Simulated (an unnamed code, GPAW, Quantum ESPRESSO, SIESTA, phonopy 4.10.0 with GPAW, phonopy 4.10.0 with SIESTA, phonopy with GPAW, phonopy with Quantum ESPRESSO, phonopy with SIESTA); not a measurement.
# BaZrTe3 (Pm-3m): frozen phonons in the unit cell, part 2 of 2

Aim: the zone-centre modes of BaZrTe3 (Pm-3m) from the forces on displaced atoms, in more than one program.

Quantum ESPRESSO 7.5; DFT PBE, plane waves, GBRV ultrasoft pseudopotentials (first level; the others are named where they enter).

So far. Step 2 (A probe with smearing): No gap opens on this mesh, so smearing is kept; the start stands at -0.45 GPa. Step 5 (Force constants by phonopy, Quantum ESPRESSO PBE (own …): The lowest optical mode at Γ is imaginary, 33i cm⁻¹.

The structure was built from a prototype and need not be the compound's stable phase.

**7. Forces on displaced atoms, GPAW PBE (own cell)**

Level of this step: DFT PBE, scalar-relativistic, plane waves, GPAW PAW setups (GPAW).

forces.py reads:

```python
import os
import numpy as np
from ase.io import read, write
from gpaw import GPAW, PW, FermiDirac
from glob import glob
from ase.parallel import parprint, world

def calculator(label):
    return GPAW(mode=PW(600), xc='PBE', kpts={'size': (6, 6, 6), 'gamma': True}, occupations=FermiDirac(0.1),
                convergence={'forces': 1e-4, 'density': 1e-7}, maxiter=200, txt=label + '.txt')

forces = []
for name in sorted(glob('POSCAR-*')):
    atoms = read(name, format='vasp')
    atoms.calc = calculator(name.replace('POSCAR', 'disp'))
    forces.append(atoms.get_forces())
    parprint(name, 'energy', round(atoms.get_potential_energy(), 6), 'eV  largest force', round(float(abs(forces[-1]).max()), 5), 'eV/A', flush=True)
if world.rank == 0:
    np.save('forces.npy', np.array(forces))
```

POSCAR reads:

```
Ba Zr Te
 1.0000000000000000
     5.6671943000000002    0.0000000000000000    0.0000000000000000
     0.0000000000000000    5.6671943000000002    0.0000000000000000
     0.0000000000000000    0.0000000000000000    5.6671943000000002
 Ba  Zr  Te 
   1   1   3
Direct
  0.0000000000000000  0.0000000000000000  0.0000000000000000
  0.4999999999999999  0.4999999999999999  0.4999999999999999
  0.4999999999999999  0.4999999999999999  0.0000000000000000
  0.4999999999999999  0.0000000000000000  0.4999999999999999
  0.0000000000000000  0.4999999999999999  0.4999999999999999
```

displace.py reads:

```python
import phonopy
from phonopy.interface.calculator import read_crystal_structure, write_supercells_with_displacements

cell, info = read_crystal_structure('POSCAR', interface_mode='vasp')
ph = phonopy.Phonopy(cell, supercell_matrix=[1, 1, 1], primitive_matrix='P')
ph.generate_displacements(distance=0.02)
write_supercells_with_displacements('vasp', ph.supercell, ph.supercells_with_displacements)
ph.save('phonopy_disp.yaml')
print(len(ph.supercells_with_displacements), 'displaced supercells of', len(ph.supercell), 'atoms')
```

Command:

```bash
> python displace.py
> mpirun -n 4 gpaw python forces.py
```

The log of the run:

```text
POSCAR-001 energy -24.33284 eV  largest force 0.00759 eV/A
POSCAR-002 energy -24.331963 eV  largest force 0.11744 eV/A
POSCAR-003 energy -24.33176 eV  largest force 0.13509 eV/A
```

Numbers from this step:

- net force left over, by displaced cell: 0, 0, 0 eV/Å

The largest force components lie between 0.0076 and 0.14 eV/Å.

**8. Force constants by phonopy, GPAW PBE (own cell)**

phonons.py reads:

```python
import numpy as np
import phonopy

ph = phonopy.load('phonopy_disp.yaml', produce_fc=False, is_nac=False)
f = np.load('forces.npy')
ph.forces = f - f.mean(axis=1, keepdims=True)
ph.produce_force_constants()
ph.symmetrize_force_constants()
ph.run_qpoints([[0, 0, 0]])
print('THz', np.round(ph.qpoints.frequencies[0], 3))
ph.set_irreps([0, 0, 0], degeneracy_tolerance=0.05)
ph.show_irreps()
```

Command:

```bash
> python phonons.py
```

The log of the run:

```text
THz [-0.936 -0.936 -0.936 -0.    -0.     0.     0.134  0.134  0.134  1.064
  1.064  1.064  5.423  5.423  5.423]

-------------------------------
  Irreducible representations
-------------------------------
q-point: [0. 0. 0.]
Point group: m-3m
Point group at q-point: m-3m

Original rotation matrices:

     1         2         3         4         5         6
 --------  --------  --------  --------  --------  --------
  1  0  0  -1  0  0   0 -1  0   0  1  0  -1  0  0   1  0  0
  0  1  0   0 -1  0   1  0  0  -1  0  0   0 -1  0   0  1  0
  0  0  1   0  0 -1   0  0  1   0  0 -1   0  0  1   0  0 -1

     7         8         9        10        11        12
 --------  --------  --------  --------  --------  --------
  0  1  0   0 -1  0   1  0  0  -1  0  0   0 -1  0   0  1  0
 -1  0  0   1  0  0   0 -1  0   0  1  0  -1  0  0   1  0  0
  0  0  1   0  0 -1   0  0 -1   0  0  1   0  0 -1   0  0  1

    13        14        15        16        17        18
 --------  --------  --------  --------  --------  --------
 -1  0  0   1  0  0   0  1  0   0 -1  0   0  0  1   0  0 -1
  0  1  0   0 -1  0   1  0  0  -1  0  0   1  0  0  -1  0  0
  0  0 -1   0  0  1   0  0 -1   0  0  1   0  1  0   0 -1  0

    19        20        21        22        23        24
 --------  --------  --------  --------  --------  --------
  0  0  1   0  0 -1   0  0  1   0  0 -1   0  0  1   0  0 -1
  0 -1  0   0  1  0  -1  0  0   1  0  0   0  1  0   0 -1  0
  1  0  0  -1  0  0   0 -1  0   0  1  0  -1  0  0   1  0  0

    25        26        27        28        29        30
 --------  --------  --------  --------  --------  --------
  0  0 -1   0  0  1   0  0 -1   0  0  1   0  0 -1   0  0  1
  1  0  0  -1  0  0   0 -1  0   0  1  0  -1  0  0   1  0  0
  0 -1  0   0  1  0  -1  0  0   1  0  0   0  1  0   0 -1  0

    31        32        33        34        35        36
 --------  --------  --------  --------  --------  --------
  0  0 -1   0  0  1   0  1  0   0 -1  0   1  0  0  -1  0  0
[...]
37        38        39        40        41        42
 --------  --------  --------  --------  --------  --------
[...]
43        44        45        46        47        48
 --------  --------  --------  --------  --------  --------
[...]
Transformation matrix:

 1.000  0.000  0.000
 0.000  1.000  0.000
 0.000  0.000  1.000

Rotation matrices after transformation matrix:

     E         i        C4        S4       C4^2       sgh
 --------  --------  --------  --------  --------  --------
[...]
C4        S4       C4^2       sgh       C2        sgd
 --------  --------  --------  --------  --------  --------
[...]
C4^2       sgh       C2        sgd       C3        S6
 --------  --------  --------  --------  --------  --------
[...]
C2        sgd       C3        S6        C4        S4
 --------  --------  --------  --------  --------  --------
[...]
C3        S6        C2        sgd       C3        S6
 --------  --------  --------  --------  --------  --------
[...]
C4        S4        C3        S6        C4        S4
 --------  --------  --------  --------  --------  --------
[...]
0  1  0   0 -1  0   0  0  1   0  0 -1   0  0  1   0  0 -1
  1  0  0  -1  0  0   1  0  0  -1  0  0   0 -1  0   0  1  0

    C3        S6        C2        sgd       C3        S6
 --------  --------  --------  --------  --------  --------
  0 -1  0   0  1  0  -1  0  0   1  0  0   0 -1  0   0  1  0
  0  0  1   0  0 -1   0  0  1   0  0 -1   0  0 -1   0  0  1
 -1  0  0   1  0  0   0  1  0   0 -1  0   1  0  0  -1  0  0

    C2        sgd       C3        S6        C4        S4
 --------  --------  --------  --------  --------  --------
 -1  0  0   1  0  0   0  1  0   0 -1  0   1  0  0  -1  0  0
  0  0 -1   0  0  1   0  0 -1   0  0  1   0  0 -1   0  0  1
  0 -1  0   0  1  0  -1  0  0   1  0  0   0  1  0   0 -1  0

Character table:

  1 (  -0.936): T1u
    ( 3,   0.0) ( 3, 180.0) ( 1,   0.0) ( 1, 180.0) ( 1, 180.0) ( 1,   0.0)
    ( 1,   0.0) ( 1, 180.0) ( 1, 180.0) ( 1,   0.0) ( 1, 180.0) ( 1,   0.0)
    ( 1, 180.0) ( 1,   0.0) ( 1, 180.0) ( 1,   0.0) ( 0,   0.0) ( 0,   0.0)
    ( 1, 180.0) ( 1,   0.0) ( 0,   0.0) ( 0,   0.0) ( 1,   0.0) ( 1, 180.0)
    ( 0,   0.0) ( 0,   0.0) ( 1, 180.0) ( 1,   0.0) ( 0,   0.0) ( 0,   0.0)
    ( 1,   0.0) ( 1, 180.0) ( 0,   0.0) ( 0,   0.0) ( 1,   0.0) ( 1, 180.0)
    ( 0,   0.0) ( 0,   0.0) ( 1, 180.0) ( 1,   0.0) ( 0,   0.0) ( 0,   0.0)
    ( 1, 180.0) ( 1,   0.0) ( 0,   0.0) ( 0,   0.0) ( 1,   0.0) ( 1, 180.0)

  4 (  -0.000): T1u
    ( 3,   0.0) ( 3, 180.0) ( 1,   0.0) ( 1, 180.0) ( 1, 180.0) ( 1,   0.0)
    ( 1,   0.0) ( 1, 180.0) ( 1, 180.0) ( 1,   0.0) ( 1, 180.0) ( 1,   0.0)
    ( 1, 180.0) ( 1,   0.0) ( 1, 180.0) ( 1,   0.0) ( 0,   0.0) ( 0,   0.0)
    ( 1, 180.0) ( 1,   0.0) ( 0,   0.0) ( 0,   0.0) ( 1,   0.0) ( 1, 180.0)
    ( 0,   0.0) ( 0,   0.0) ( 1, 180.0) ( 1,   0.0) ( 0,   0.0) ( 0,   0.0)
    ( 1,   0.0) ( 1, 180.0) ( 0,   0.0) ( 0,   0.0) ( 1,   0.0) ( 1, 180.0)
    ( 0,   0.0) ( 0,   0.0) ( 1, 180.0) ( 1,   0.0) ( 0,   0.0) ( 0,   0.0)
    ( 1, 180.0) ( 1,   0.0) ( 0,   0.0) ( 0,   0.0) ( 1,   0.0) ( 1, 180.0)

  7 (   0.134): T2u
[...]
10 (   1.064): T1u
[...]
13 (   5.423): T1u
    ( 3,   0.0) ( 3, 180.0) ( 1,   0.0) ( 1, 180.0) ( 1, 180.0) ( 1,   0.0)
    ( 1,   0.0) ( 1, 180.0) ( 1, 180.0) ( 1,   0.0) ( 1, 180.0) ( 1,   0.0)
    ( 1, 180.0) ( 1,   0.0) ( 1, 180.0) ( 1,   0.0) ( 0,   0.0) ( 0,   0.0)
    ( 1, 180.0) ( 1,   0.0) ( 0,   0.0) ( 0,   0.0) ( 1,   0.0) ( 1, 180.0)
    ( 0,   0.0) ( 0,   0.0) ( 1, 180.0) ( 1,   0.0) ( 0,   0.0) ( 0,   0.0)
    ( 1,   0.0) ( 1, 180.0) ( 0,   0.0) ( 0,   0.0) ( 1,   0.0) ( 1, 180.0)
    ( 0,   0.0) ( 0,   0.0) ( 1, 180.0) ( 1,   0.0) ( 0,   0.0) ( 0,   0.0)
    ( 1, 180.0) ( 1,   0.0) ( 0,   0.0) ( 0,   0.0) ( 1,   0.0) ( 1, 180.0)
```

Worked out from the results:

```
highest optical zone-centre mode (no LO-TO term) : 180.9 cm⁻¹
lowest optical zone-centre mode                  : -31.23 cm⁻¹
```

No LO-TO term; unit eigenvectors of the mass-weighted matrix. Modes at Γ, with each element's share of the kinetic energy (negative means imaginary):

```
mode  frequency (cm⁻¹)  symmetry  Ba %  Zr %  Te %
   1             -31.2       T1u    77     5    17
   2             -31.2       T1u    77     5    17
   3             -31.2       T1u    77     5    17
   4               0.0       T1u    22    15    63
   5               0.0       T1u    22    15    63
   6               0.0       T1u    22    15    63
   7               4.5       T2u     0     0   100
   8               4.5       T2u     0     0   100
   9               4.5       T2u     0     0   100
  10              35.5       T1u     0    46    54
  11              35.5       T1u     0    46    54
  12              35.5       T1u     0    46    54
  13             180.9       T1u     0    34    66
  14             180.9       T1u     0    34    66
  15             180.9       T1u     0    34    66
```

The highest optical mode goes from 184 cm⁻¹ in the first level to 181 cm⁻¹, in a cell 0.4 % smaller.

**9. The two compared: Quantum ESPRESSO PBE GBRV ultrasoft 40 (own cell) and GPAW PBE 600 (own cell)**

Modes are matched by rank at each shared wavevector, so modes of unlike symmetry can be paired where their order differs.

Worked out from the results:

* root-mean-square difference: 2.96 cm⁻¹
* largest difference: 3.54 cm⁻¹

Mode numbers are those of the first run; the acoustic modes at Γ are left out. Frequencies side by side, by row:

```
q (reciprocal lattice)  mode  Quantum ESPRESSO PBE GBRV ultrasoft 40 (own cell) (cm⁻¹)  GPAW PBE 600 (own cell) (cm⁻¹)
                 0 0 0     1                                                    -32.54                          -31.23
                 0 0 0     2                                                    -32.54                          -31.23
                 0 0 0     3                                                    -32.54                          -31.23
                 0 0 0     7                                                      1.11                            4.46
                 0 0 0     8                                                      1.11                            4.46
                 0 0 0     9                                                      1.11                            4.46
                 0 0 0    10                                                     38.58                           35.48
                 0 0 0    11                                                     38.58                           35.48
                 0 0 0    12                                                     38.58                           35.48
                 0 0 0    13                                                     184.4                           180.9
                 0 0 0    14                                                     184.4                           180.9
                 0 0 0    15                                                     184.4                           180.9
```

The largest difference on the solved modes is 3.5 cm⁻¹, 1.9 % of the first level's highest frequency, between 184 and 181 cm⁻¹ as paired by rank.

**10. The ladder**

Results are set side by side.

Optical modes at the zone centre, no LO-TO term. Levels:

```
                                            level  volume (Å³/atom)  highest (cm⁻¹)  median (cm⁻¹)  lowest optical (cm⁻¹)  imaginary modes
Quantum ESPRESSO PBE GBRV ultrasoft 40 (own cell)             36.53           184.4           19.8                  -32.5                3
                          GPAW PBE 600 (own cell)              36.4           180.9             20                  -31.2                3
```

The highest mode spans 180.9 to 184.4 cm⁻¹ over the rows.

**11. Results**

| Item | Value |
| --- | --- |
| space group after relaxation | Pm-3m |
| highest and lowest optical mode, Quantum ESPRESSO PBE GBRV ultrasoft 40 (own cell) | 184 and -32 cm⁻¹ |
| highest and lowest optical mode, GPAW PBE 600 (own cell) | 181 and -31 cm⁻¹ |
| highest optical zone-centre mode (no LO-TO term) (first level) | 184.4 cm⁻¹ |

**Reading.** With Quantum ESPRESSO PBE the optical modes of BaZrTe3 at the zone centre run from 33i to 184 cm⁻¹, so the structure is a saddle point at this level. Each in its own relaxed cell, GPAW PBE 600 misses Quantum ESPRESSO PBE GBRV ultrasoft 40 by 1.6 % of its highest frequency (root mean square). Imaginary modes count as negative numbers here; near zero a small change of the force constants moves a frequency far, so these shares overstate differences in soft modes and another measure could rank the levels otherwise. Where modes are paired by rank, a crossing of modes can hide larger changes than these shares show. Run on this crystal but set aside and not shown: SIESTA PBE SZP (a faulty published potential; it missed the first level by 23 % in the root mean square). Every level has imaginary modes at the zone centre, so this structure is a saddle point. Left out of this account: PBE with numerical atomic orbitals (SZP), PseudoDojo NC converted to PSML, since a potential file or the pair correction is known to be faulty here. What is said of the levels holds for those shown. These are harmonic frequencies at zero temperature: anharmonic shifts and linewidths and thermal expansion are left out. Spin-orbit coupling is left out, which can matter for the heavy elements here. In a metal the frequencies hang on the k mesh and the smearing, most of all near Kohn anomalies. The structure is a hypothetical one, built on a prototype. The electrons are smeared by 0.1 eV in the forces, which acts like an electron temperature; in a metal or semimetal, modes can move by several per cent with it and with the k mesh.

[Host names and launcher messages were left out of these logs when they were recorded.]

[Logs are printed without paths, hosts, clocks, repeated set-up lines and the standing remarks that a program may print on its own settings, such as how far it seeks lower states.]

[Hosts, paths, dates, database ids (printed as entryN), source tags and the programs' standing remarks are cut or masked in the printed files.]
